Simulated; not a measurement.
Records of electronic-structure calculations.

```xyz
4
Lattice="1.908 1.102 5.806 -1.908 1.102 5.806 0.000 -2.204 5.806" Properties=species:S:1:pos:R:3 pbc="T T T" subject="ZrCrAs2: relaxing a made-up structure" method="DFT, PBE, plane-wave PAW, files of the set soft_1, scalar-relativistic, ferromagnetic start, cell and ions relaxed at zero pressure; PAW set soft_1 (and 1 further level or step)" program="unnamed code" settings_of_one_run="cutoff 420 eV, 9×9×9 k-mesh, Fermi-Dirac occupations, smearing width 0.05 eV, collinear spin, PAW set soft 1, starting moments 0 0 0 3 μB" cost="2 runs, 52 s in all on 4 threads of Intel Xeon Platinum 8488C (Sapphire Rapids), shared host (the runs of this entry)" notes="The run is spin-polarised, with a total moment of 2.42 μB a cell (absolute 3.45). Bands cross the Fermi level, so it is a metal or semimetal at this level." space_group_relaxed="R-3m" conventional_cell="a = 3.817, b = 3.817, c = 17.419 Å; α = 90.0°, β = 90.0°, γ = 120.0°" volume_per_atom="18.31 Å³ (guess 15.04)" total_moment="2.42 μB in the cell of 4 atoms"
Zr    0.000    0.000    8.709
As    0.000    0.000    4.523
As    0.000    0.000   12.896
Cr    0.000    0.000    0.000
```

[Logs are printed without paths, hosts, clocks, repeated set-up lines and the standing remarks that a program may print on its own settings, such as how far it seeks lower states.]

[Hosts, paths, dates, database ids (printed as entryN), source tags and the programs' standing remarks are cut or masked in the printed files.]
